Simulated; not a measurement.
# How settings change the result for glassy 77SiO2-6SrO-3MgO-10CaO-3Fe2O3 (mol %) (89 atoms), part 2 of 4

One fixed geometry of glassy 77SiO2-6SrO-3MgO-10CaO-3Fe2O3 (mol %) (89 atoms) is solved on a ladder of settings. A setting counts as converged where the r.m.s. difference of forces stays under 1 % of the r.m.s. force.

Kohn-Sham DFT, PBE, PAW (set soft_2), plane waves.

The cell: 24 Si, 2 Sr, 1 Mg, 3 Ca, 2 Fe and 57 O. The quench rate of 100 K/ps is orders of magnitude faster than experiment. The network of bonds at the start is that of the classical potential that made the cell. Without a Hubbard term or exact exchange, open shells on Fe are likely too delocalised. Only the Γ point is sampled in the main run, in a cell whose shortest periodic width is 11 Å.

So far. Step 2 (Plane-wave single point): The r.m.s. force component of 0.93 eV/Å and the pressure of 5.3 GPa set the scale for the differences below.

### Step 3. Own harder PAW set (930 eV)

The potentials are swapped, which tests an error that a higher cutoff doesn't remove. Both sets freeze the same number of core electrons. Besides, the cutoff goes from 420 to 930 eV.

This step: Kohn-Sham DFT, PBE, PAW (dft set), plane waves.

File input.yaml:

```yaml
crystal:
  lattice:
    - [10.5227, 0.0, 0.0]
    - [0.0, 10.5227, 0.0]
    - [0.0, 0.0, 10.5227]
  atoms:
    [... the 89 atom lines of step 2 ...]
magnetization:
  spin_polarized: true
kpoints:
  mp_grid: { grid: [1, 1, 1] }
hamiltonian:
  xc: pbe
  pseudopotentials: { kind: paw, source: dft }
scf:
  occupations: { method: gaussian, width: 0.025 }
  lower_state_search: "off"
output:
  forces: true
  stress: true
  populations: true
  dos:
    method: { smearing: { sigma: 0.15 } }
    de: 0.1
    projected: { site_lists: { Ca: [Ca], Fe: [Fe], Mg: [Mg], O: [O], Si: [Si] } }
  eigenvalues: true
```

The run is started by

```sh
> dft run input.yaml --threads 8 --pin off --max-ram 15872MiB --backend cpu --events-out ev --progress --plain --runs-dir out
```

Numbers of over 12 decimals in the logs are rounded to 6 here.

Log:

```text
[...]
Crystal: 89 atoms, lattice volume = 1165.149 Å³
Basis set: ecut = 930 eV, 74893 PW (Γ), exchange–correlation on 240×240×240 points (8 copies of the dense FFT grid, shifted against one another)
Bands: 359, of which v1, the nominal top of the filled ones, is band 265 counted from 1 (264 counted from 0)
Symmetry: 1 space group operations
[...]
k-points: 1
[...]
Starting moments: Σ|m| = 10 μB on 2 of 89 sites
[...]
SCF iter   1: F=—  HF=-71196.345906 eV  |F-HF|=—  |Δ(HF+E_count)|=         —  Δρ=1.19e-1 (↑1.19e-1 ↓1.19e-1)  dr2=7.81e2  dr2_m=5.39e1  M=-0.304 μB ∫|m|=1.146 μB  β_m=0.30  ethr=3.10e-3  ⟨swp⟩=8.0  Hψ=4061  notcnv=0  defer=121
[...]
spin=Collinear: Kerker preconditioning applied to the charge; magnetization (m = ρ↑ − ρ↓) channel mixes plain (no charge-response kernel on spin).
SCF iter   2: F=—  HF=-71173.882007 eV  |F-HF|=—  |Δ(HF+E_count)|=    2.25e1  Δρ=1.18e-1 (↑1.15e-1 ↓1.18e-1)  dr2=8.93e2  dr2_m=2.58e1  M=0.015 μB ∫|m|=1.354 μB  β_m=0.30  ethr=3.10e-3  ⟨swp⟩=9.0  Hψ=2791  notcnv=0  defer=168
[...]
SCF iter   4: F=—  HF=-71125.738052 eV  |F-HF|=—  |Δ(HF+E_count)|=    1.30e1  Δρ=4.41e-2 (↑3.11e-2 ↓4.41e-2)  dr2=6.22e1  dr2_m=3.77e0  M=0.093 μB ∫|m|=7.444 μB  β_m=1.00  ethr=3.10e-3  ⟨swp⟩=3.0  Hψ=1389  notcnv=0  defer=177
[...]
SCF iter  11: F=—  HF=-71117.163482 eV  |F-HF|=—  |Δ(HF+E_count)|=   4.63e-1  Δρ=2.66e-3 (↑2.66e-3 ↓2.47e-3)  dr2=2.51e-1  dr2_m=1.40e-2  M=0.000 μB ∫|m|=9.930 μB  β_m=0.30  ethr=1.66e-4  ⟨swp⟩=2.5  Hψ=1092  notcnv=0  defer=177
[...]
SCF iter  13: F=—  HF=-71117.880793 eV  |F-HF|=—  |Δ(HF+E_count)|=   4.66e-1  Δρ=6.09e-3 (↑6.09e-3 ↓5.23e-3)  dr2=1.37e0  dr2_m=6.85e-2  M=0.000 μB ∫|m|=9.943 μB  β_m=0.47  ethr=1.58e-5  ⟨swp⟩=3.5  Hψ=1529  notcnv=0  defer=177
[...]
SCF iter  21: F=—  HF=-71117.692168 eV  |F-HF|=—  |Δ(HF+E_count)|=   1.67e-7  Δρ=3.42e-6 (↑3.42e-6 ↓2.95e-6)  dr2=3.83e-7  dr2_m=2.61e-8  M=0.000 μB ∫|m|=9.944 μB  β_m=0.70  ethr=2.59e-10  ⟨swp⟩=2.0  Hψ=1062  notcnv=0  defer=177
SCF iter  22: F=-71117.692168 eV  HF=-71117.692168 eV  |F-HF|=7.80e-9  |Δ(HF+E_count)|=   2.03e-8  Δρ=1.26e-6 (↑1.10e-6 ↓1.26e-6)  dr2=6.06e-8  dr2_m=3.76e-9  M=0.000 μB ∫|m|=9.944 μB  ethr=1.89e-11  ⟨swp⟩=18.5  Hψ=5146  notcnv=0
SCF 1 converged in 22 iterations: F = -71117.692168 eV  dr2 = 6.06e-8
[...]
SCF converged after 22 iterations
Magnetization: 0.0000 μB (265.0000 up, 265.0000 down)
Absolute magnetization: 9.9452 μB (∫|ρ↑−ρ↓|, with the PAW one-centre terms)
[...]
Per-site moments (μB) at R_I (Å): [(-3.779856983005455e-5, 0.654792), (3.934470344412818e-5, 0.638203), (2.3114047250458096e-5, 0.636478), (2.1427827755125646e-5, 0.650475), (-4.189427901009719e-6, 0.652805), [...]
Free energy (F): -71117.692168 eV
[...]
Internal energy: -71117.692168 eV  (E = F + TS)
E sigma→0 (E₀):  -71117.692168 eV
Fermi energy:    5.438203 eV
[...]
Σ components = -71117.692168   (vs F -71117.692168, Δ=0.00e0)
--- Forces (eV/Å), atoms counted from 1 ---
  atom   1  Si    -0.15423756    -0.05429374     0.14253344
  atom   2  Si    -1.08237720     1.64362354    -1.96770728
  atom   3  Si    -0.62930554    -0.09420910    -1.35171647
  atom   4  Si    -0.82824047    -0.61170742     1.94008914
[...]
atom  89  O     -0.18117462    -1.19586648     0.37108830
  max |Σ_I F_I| component: 6.00e-5 eV/Å
--- Stress (GPa, compression-positive) ---
        3.727861       1.019168       0.492306
        1.019168       5.771929       0.737928
        0.492306       0.737928       6.222383
  P = ⅓ Tr σ = 5.2407 GPa (52.407 kbar)
--- Band table (eV) ---
[...]
--- Löwdin populations: 89 sites ---
  site symbol       q [e]    m [muB]
     0     Si      2.1725    -0.0001
     1     Si      2.2794     0.0000
     2     Si      2.2541     0.0001
[...]
88      O      6.8520     0.0027
  spilling = 0.012146 (of n_electrons = 530.000000)
```

Run time: 77 s. Hardware: 8 threads of Intel Xeon Platinum 8488C (Sapphire Rapids), shared host; peak memory 8.2 GiB; 9.3 min of CPU time.

Keys that differ from the reference: hamiltonian.pseudopotentials.kind = "paw" and hamiltonian.pseudopotentials.source = "dft".

Forces differ from the reference by 4.9 meV/Å r.m.s., 0.53 % of their size; the pressure by -0.083 GPa. It took 77 s and 22 cycles; the reference's time can't be set against it, since the two runs asked for unlike analyses.

### Step 4. Functional RPBE

This functional strengthens the gradient correction of exchange, which tends to weaken binding against PBE.

This step: Kohn-Sham DFT, RPBE, PAW (set soft_2), plane waves.

Edit input.yaml of step 3 so:

```diff
@@ -12,4 +12,3 @@
 hamiltonian:
-  xc: pbe
-  pseudopotentials: { kind: paw, source: dft }
+  xc: rpbe
 scf:
@@ -22,3 +21,3 @@
   dos:
-    method: { smearing: { sigma: 0.15 } }
+    method: { smearing: { sigma: 0.08 } }
     de: 0.1
```

Log:

```text
[...]
Crystal: 89 atoms, lattice volume = 1165.149 Å³
Basis set: ecut = 420 eV, 22887 PW (Γ), exchange–correlation on 144×144×144 points (8 copies of the dense FFT grid, shifted against one another)
Bands: 359, of which v1, the nominal top of the filled ones, is band 265 counted from 1 (264 counted from 0)
Symmetry: 1 space group operations
[...]
k-points: 1
[...]
Starting moments: Σ|m| = 10 μB on 2 of 89 sites
[...]
SCF iter   1: F=—  HF=-71402.477113 eV  |F-HF|=—  |Δ(HF+E_count)|=         —  Δρ=1.29e-1 (↑1.29e-1 ↓1.29e-1)  dr2=8.11e2  dr2_m=6.38e1  M=-0.217 μB ∫|m|=1.030 μB  β_m=0.30  ethr=3.10e-3  ⟨swp⟩=7.0  Hψ=3418  notcnv=0  defer=155
[...]
SCF iter   3: F=—  HF=-71334.577254 eV  |F-HF|=—  |Δ(HF+E_count)|=    8.46e1  Δρ=4.04e-2 (↑3.78e-2 ↓4.04e-2)  dr2=8.69e1  dr2_m=1.01e0  M=0.000 μB ∫|m|=6.242 μB  β_m=0.30  ethr=3.10e-3  ⟨swp⟩=3.0  Hψ=1897  notcnv=0  defer=176
[...]
SCF iter  10: F=—  HF=-71323.865709 eV  |F-HF|=—  |Δ(HF+E_count)|=   7.17e-1  Δρ=4.36e-3 (↑4.36e-3 ↓3.89e-3)  dr2=6.30e-1  dr2_m=8.73e-3  M=0.000 μB ∫|m|=9.930 μB  β_m=0.30  ethr=3.65e-4  ⟨swp⟩=2.5  Hψ=1223  notcnv=0  defer=176
[...]
SCF iter  12: F=—  HF=-71325.904025 eV  |F-HF|=—  |Δ(HF+E_count)|=    1.13e0  Δρ=6.83e-3 (↑6.83e-3 ↓5.25e-3)  dr2=1.39e0  dr2_m=9.16e-2  M=0.000 μB ∫|m|=10.010 μB  β_m=0.44  ethr=2.29e-5  ⟨swp⟩=5.0  Hψ=1643  notcnv=0  defer=177
[...]
SCF iter  20: F=—  HF=-71325.739189 eV  |F-HF|=—  |Δ(HF+E_count)|=   1.56e-7  Δρ=4.59e-6 (↑4.46e-6 ↓4.59e-6)  dr2=8.26e-7  dr2_m=1.46e-8  M=0.000 μB ∫|m|=9.983 μB  β_m=0.62  ethr=2.93e-10  ⟨swp⟩=2.0  Hψ=1071  notcnv=0  defer=177
SCF iter  21: F=-71325.739188 eV  HF=-71325.739188 eV  |F-HF|=1.08e-8  |Δ(HF+E_count)|=   1.16e-7  Δρ=1.62e-6 (↑1.62e-6 ↓1.19e-6)  dr2=6.43e-8  dr2_m=7.68e-9  M=0.000 μB ∫|m|=9.983 μB  ethr=1.89e-11  ⟨swp⟩=17.0  Hψ=5140  notcnv=0
SCF 1 converged in 21 iterations: F = -71325.739188 eV  dr2 = 6.43e-8
[...]
SCF converged after 21 iterations
Magnetization: 0.0000 μB (265.0000 up, 265.0000 down)
Absolute magnetization: 9.9845 μB (∫|ρ↑−ρ↓|, with the PAW one-centre terms)
[...]
Per-site moments (μB) at R_I (Å): [(-3.744082905760202e-5, 0.654792), (3.6318420708630416e-5, 0.638203), (2.357038971054617e-5, 0.636478), (2.084248672557624e-5, 0.650475), (-3.1557059643296624e-6, 0.652805), [...]
Free energy (F): -71325.739188 eV
[...]
Internal energy: -71325.739188 eV  (E = F + TS)
E sigma→0 (E₀):  -71325.739188 eV
Fermi energy:    5.618504 eV
[...]
Σ components = -71325.739188   (vs F -71325.739188, Δ=0.00e0)
--- Forces (eV/Å), atoms counted from 1 ---
  atom   1  Si    -0.14718527    -0.06606963     0.15053533
  atom   2  Si    -1.10100854     1.64816534    -1.96708465
  atom   3  Si    -0.65539178    -0.08581654    -1.36907246
  atom   4  Si    -0.84367533    -0.59849783     1.96997388
[...]
atom  89  O     -0.17307491    -1.32561156     0.38142757
  max |Σ_I F_I| component: 9.06e-5 eV/Å
--- Stress (GPa, compression-positive) ---
        7.221481       1.000986       0.502698
        1.000985       9.292548       0.685731
        0.502700       0.685731       9.744906
  P = ⅓ Tr σ = 8.7530 GPa (87.530 kbar)
--- Band table (eV) ---
[...]
--- Löwdin populations: 89 sites ---
  site symbol       q [e]    m [muB]
     0     Si      2.2079    -0.0001
     1     Si      2.3157     0.0000
     2     Si      2.2902     0.0001
[...]
88      O      6.8318     0.0026
  spilling = 0.012558 (of n_electrons = 530.000000)
```

It took 25 s on 8 threads; peak memory 2.6 GiB; 2.9 min of CPU time.

Forces differ from the reference by 63 meV/Å r.m.s., 6.8 % of their size; the pressure by +3.4 GPa and the gap by +0.045 eV.

### Step 5. K-mesh 2×2×2

A denser mesh tests the sampling of the Brillouin zone.

This step: Kohn-Sham DFT, PBE, PAW (set soft_2), plane waves.

Edit input.yaml of step 4 so:

```diff
@@ -10,5 +10,5 @@
 kpoints:
-  mp_grid: { grid: [1, 1, 1] }
+  mp_grid: { grid: [2, 2, 2] }
 hamiltonian:
-  xc: rpbe
+  xc: pbe
 scf:
```

Log:

```text
[...]
Crystal: 89 atoms, lattice volume = 1165.149 Å³
Basis set: ecut = 420 eV, 22887 PW (Γ), exchange–correlation on 144×144×144 points (8 copies of the dense FFT grid, shifted against one another)
Bands: 359, of which v1, the nominal top of the filled ones, is band 265 counted from 1 (264 counted from 0)
Symmetry: 1 space group operations
[...]
k-points: 8
[...]
Starting moments: Σ|m| = 10 μB on 2 of 89 sites
[...]
SCF iter   1: F=—  HF=-71192.543404 eV  |F-HF|=—  |Δ(HF+E_count)|=         —  Δρ=1.28e-1 (↑1.28e-1 ↓1.28e-1)  dr2=8.03e2  dr2_m=6.37e1  M=-0.145 μB ∫|m|=0.924 μB  β_m=0.30  ethr=3.10e-3  ⟨swp⟩=7.0  Hψ=27330  notcnv=0  defer=1208
[...]
SCF iter   3: F=—  HF=-71124.080393 eV  |F-HF|=—  |Δ(HF+E_count)|=    8.45e1  Δρ=4.00e-2 (↑3.72e-2 ↓4.00e-2)  dr2=8.53e1  dr2_m=9.92e-1  M=0.000 μB ∫|m|=6.231 μB  β_m=0.30  ethr=3.10e-3  ⟨swp⟩=3.0  Hψ=14165  notcnv=0  defer=1408
[...]
SCF iter  10: F=—  HF=-71112.087380 eV  |F-HF|=—  |Δ(HF+E_count)|=   6.95e-1  Δρ=4.02e-3 (↑4.02e-3 ↓3.57e-3)  dr2=4.92e-1  dr2_m=1.12e-2  M=0.000 μB ∫|m|=9.900 μB  β_m=0.30  ethr=3.48e-4  ⟨swp⟩=2.6  Hψ=9781  notcnv=0  defer=1419
[...]
SCF iter  12: F=—  HF=-71114.065004 eV  |F-HF|=—  |Δ(HF+E_count)|=    1.11e0  Δρ=7.73e-3 (↑7.73e-3 ↓3.91e-3)  dr2=1.40e0  dr2_m=8.74e-2  M=0.000 μB ∫|m|=9.984 μB  β_m=0.45  ethr=2.08e-5  ⟨swp⟩=4.9  Hψ=13890  notcnv=0  defer=1416
[...]
SCF iter  21: F=—  HF=-71113.866896 eV  |F-HF|=—  |Δ(HF+E_count)|=   1.23e-7  Δρ=2.41e-6 (↑2.41e-6 ↓1.63e-6)  dr2=1.56e-7  dr2_m=1.21e-8  M=0.000 μB ∫|m|=9.964 μB  β_m=0.62  ethr=2.74e-10  ⟨swp⟩=2.0  Hψ=8534  notcnv=0  defer=1418
SCF iter  22: F=-71113.866896 eV  HF=-71113.866896 eV  |F-HF|=1.92e-9  |Δ(HF+E_count)|=   1.30e-8  Δρ=7.74e-7 (↑7.74e-7 ↓7.57e-7)  dr2=2.80e-8  dr2_m=2.05e-9  M=0.000 μB ∫|m|=9.964 μB  ethr=1.89e-11  ⟨swp⟩=16.9  Hψ=35763  notcnv=0
SCF 1 converged in 22 iterations: F = -71113.866896 eV  dr2 = 2.80e-8
[...]
SCF converged after 22 iterations
Magnetization: 0.0000 μB (265.0000 up, 265.0000 down)
Absolute magnetization: 9.9652 μB (∫|ρ↑−ρ↓|, with the PAW one-centre terms)
[...]
Per-site moments (μB) at R_I (Å): [(-1.50876296379099e-5, 0.654792), (3.933500481129318e-5, 0.638203), (4.472869708825499e-5, 0.636478), (2.2587585571566536e-5, 0.650475), (-2.1304594376270628e-7, 0.652805), [...]
Free energy (F): -71113.866896 eV
[...]
Internal energy: -71113.866896 eV  (E = F + TS)
E sigma→0 (E₀):  -71113.866896 eV
Fermi energy:    5.432417 eV
[...]
Σ components = -71113.866896   (vs F -71113.866896, Δ=0.00e0)
--- Forces (eV/Å), atoms counted from 1 ---
  atom   1  Si    -0.15133977    -0.05279450     0.14095238
  atom   2  Si    -1.08728134     1.63983880    -1.96589469
  atom   3  Si    -0.63284241    -0.07631438    -1.34696991
  atom   4  Si    -0.82610907    -0.61265461     1.93872223
[...]
atom  89  O     -0.17300680    -1.20433111     0.37326786
  max |Σ_I F_I| component: 6.61e-5 eV/Å
--- Stress (GPa, compression-positive) ---
        3.823696       1.015675       0.496081
        1.015674       5.853332       0.729874
        0.496083       0.729874       6.309195
  P = ⅓ Tr σ = 5.3287 GPa (53.287 kbar)
--- Band table (eV; the first three rows and the last of 16) ---
[...]
--- Löwdin populations: 89 sites ---
  site symbol       q [e]    m [muB]
     0     Si      2.2273     0.0000
     1     Si      2.3327     0.0000
     2     Si      2.3085     0.0002
[...]
88      O      6.8207     0.0027
  spilling = 0.012642 (of n_electrons = 530.000000)
```

The job ended after 2.8 min (8 threads; peak memory 12 GiB).

The program notes that it cut back its work space to fit the memory limit.

Forces differ from the reference by 4.7 meV/Å r.m.s., 0.50 % of their size, within a tolerance of 1 %; the energy by -0.87 meV/atom and the gap by -0.0052 eV. It took 2.8 min and 22 cycles; the reference's time can't be set against it, since the two runs asked for unlike analyses.

### Step 6. RPW86 exchange with PBE correlation+rVV10

The model changes to rPW86 exchange with PBE correlation+rVV10: the semilocal functional is swapped along with the treatment of dispersion, so the differences belong to both.

This step: Kohn-Sham DFT, rPW86 exchange with PBE correlation+rVV10, PAW (set soft_2), plane waves.

Edit input.yaml of step 5 so:

```diff
@@ -10,5 +10,6 @@
 kpoints:
-  mp_grid: { grid: [2, 2, 2] }
+  mp_grid: { grid: [1, 1, 1] }
 hamiltonian:
-  xc: pbe
+  xc: { exchange: rpw86, correlation: pbe }
+  dispersion: rvv10
 scf:
```

Log:

```text
[...]
Crystal: 89 atoms, lattice volume = 1165.149 Å³
Basis set: ecut = 420 eV, 22887 PW (Γ), exchange–correlation on 160×160×160 points (8 copies of the dense FFT grid, shifted against one another)
Bands: 359, of which v1, the nominal top of the filled ones, is band 265 counted from 1 (264 counted from 0)
Symmetry: 1 space group operations
[...]
k-points: 1
[... 7 lines on functional and potentials left out ...]
rVV10 density: all electrons in the spheres
[...]
Starting moments: Σ|m| = 10 μB on 2 of 89 sites
[...]
SCF iter   1: F=—  HF=-71917.969255 eV  |F-HF|=—  |Δ(HF+E_count)|=         —  Δρ=1.30e-1 (↑1.29e-1 ↓1.30e-1)  dr2=8.17e2  dr2_m=6.36e1  M=-0.229 μB ∫|m|=1.028 μB  β_m=0.30  ethr=3.10e-3  ⟨swp⟩=7.0  Hψ=3417  notcnv=0  defer=149
[...]
SCF iter   3: F=—  HF=-71845.601161 eV  |F-HF|=—  |Δ(HF+E_count)|=    8.74e1  Δρ=4.06e-2 (↑3.71e-2 ↓4.06e-2)  dr2=8.67e1  dr2_m=9.57e-1  M=0.000 μB ∫|m|=6.146 μB  β_m=0.30  ethr=3.10e-3  ⟨swp⟩=3.0  Hψ=1898  notcnv=0  defer=176
[...]
SCF iter  15: F=—  HF=-71832.289628 eV  |F-HF|=—  |Δ(HF+E_count)|=   4.67e-3  Δρ=4.63e-3 (↑3.54e-3 ↓4.63e-3)  dr2=5.51e-1  dr2_m=5.90e-3  M=0.000 μB ∫|m|=9.932 μB  β_m=0.30  ethr=2.16e-4  ⟨swp⟩=2.5  Hψ=1089  notcnv=0  defer=176
[...]
spin-set hold released at iteration 15 (site moments' squared step at or under half its running peak, from the soft ceiling on): the magnetisation degrees of freedom join the quasi-Newton model from the next iteration; the mixer history was flushed
SCF iter  16: F=—  HF=-71832.452120 eV  |F-HF|=—  |Δ(HF+E_count)|=   1.62e-1  Δρ=3.37e-3 (↑2.22e-3 ↓3.37e-3)  dr2=1.07e-1  dr2_m=1.80e-2  M=0.000 μB ∫|m|=9.899 μB  β_m=0.43  ethr=1.04e-4  ⟨swp⟩=2.5  Hψ=1370  notcnv=0  defer=177
SCF iter  17: F=—  HF=-71832.617091 eV  |F-HF|=—  |Δ(HF+E_count)|=   1.65e-1  Δρ=2.55e-3 (↑1.49e-3 ↓2.55e-3)  dr2=1.69e-1  dr2_m=6.26e-3  M=0.000 μB ∫|m|=9.938 μB  β_m=0.52  ethr=2.01e-5  ⟨swp⟩=3.0  Hψ=1088  notcnv=0  defer=177
[...]
SCF iter  26: F=—  HF=-71832.665976 eV  |F-HF|=—  |Δ(HF+E_count)|=   4.25e-8  Δρ=2.19e-6 (↑1.32e-6 ↓2.19e-6)  dr2=1.27e-7  dr2_m=1.02e-8  M=0.000 μB ∫|m|=9.933 μB  β_m=0.62  ethr=1.89e-11  ⟨swp⟩=19.0  Hψ=4499  notcnv=0
SCF iter  27: F=-71832.665976 eV  HF=-71832.665976 eV  |F-HF|=4.21e-9  |Δ(HF+E_count)|=   2.03e-8  Δρ=8.89e-7 (↑5.63e-7 ↓8.89e-7)  dr2=2.95e-8  dr2_m=1.03e-9  M=0.000 μB ∫|m|=9.933 μB  ethr=1.89e-11  ⟨swp⟩=4.0  Hψ=2246  notcnv=0
SCF 1 converged in 27 iterations: F = -71832.665976 eV  dr2 = 2.95e-8
[...]
SCF converged after 27 iterations
Magnetization: 0.0000 μB (265.0000 up, 265.0000 down)
Absolute magnetization: 9.9349 μB (∫|ρ↑−ρ↓|, with the PAW one-centre terms)
[...]
Per-site moments (μB) at R_I (Å): [(-3.8627638081801136e-5, 0.654792), (4.5638618060621894e-5, 0.638203), (2.4532386073999052e-5, 0.636478), (2.4538902639727886e-5, 0.650475), (-4.684906134899415e-6, 0.652805), [...]
Free energy (F): -71832.665976 eV
[...]
Internal energy: -71832.665976 eV  (E = F + TS)
E sigma→0 (E₀):  -71832.665976 eV
Fermi energy:    5.355382 eV
[...]
Σ components = -71832.665976   (vs F -71832.665976, Δ=0.00e0)
--- Forces (eV/Å), atoms counted from 1 ---
  atom   1  Si    -0.09297119    -0.07290233     0.13975816
  atom   2  Si    -1.00057088     1.62461361    -1.88441161
  atom   3  Si    -0.60967419    -0.08616467    -1.26773116
  atom   4  Si    -0.80638652    -0.58646952     1.85011759
[...]
atom  89  O     -0.14838789    -1.24879606     0.37191909
  max |Σ_I F_I| component: 8.36e-4 eV/Å
--- Stress (GPa, compression-positive) ---
        3.422658       0.968708       0.472633
        0.968704       5.534257       0.656065
        0.472649       0.656065       5.787991
  P = ⅓ Tr σ = 4.9150 GPa (49.150 kbar)
--- Band table (eV) ---
[...]
--- Löwdin populations: 89 sites ---
  site symbol       q [e]    m [muB]
     0     Si      2.2253    -0.0001
     1     Si      2.3249     0.0000
     2     Si      2.3035     0.0001
[...]
88      O      6.8211     0.0030
  spilling = 0.012567 (of n_electrons = 530.000000)
```

Wall time 38 s (8 threads); peak memory 3 GiB.

Keys that differ from the reference: hamiltonian.dispersion = "rvv10", hamiltonian.xc removed, hamiltonian.xc.correlation = "pbe" and hamiltonian.xc.exchange = "rpw86".

Forces differ from the reference by 53 meV/Å r.m.s., 5.7 % of their size; the pressure by -0.41 GPa and the gap by -0.066 eV.

(Continued in part 3 of 4.)

[Logs are printed without paths, hosts, clocks, repeated set-up lines and the standing remarks that a program may print on its own settings, such as how far it seeks lower states.]

[Hosts, paths, dates, database ids (printed as entryN), source tags and the programs' standing remarks are cut or masked in the printed files.]
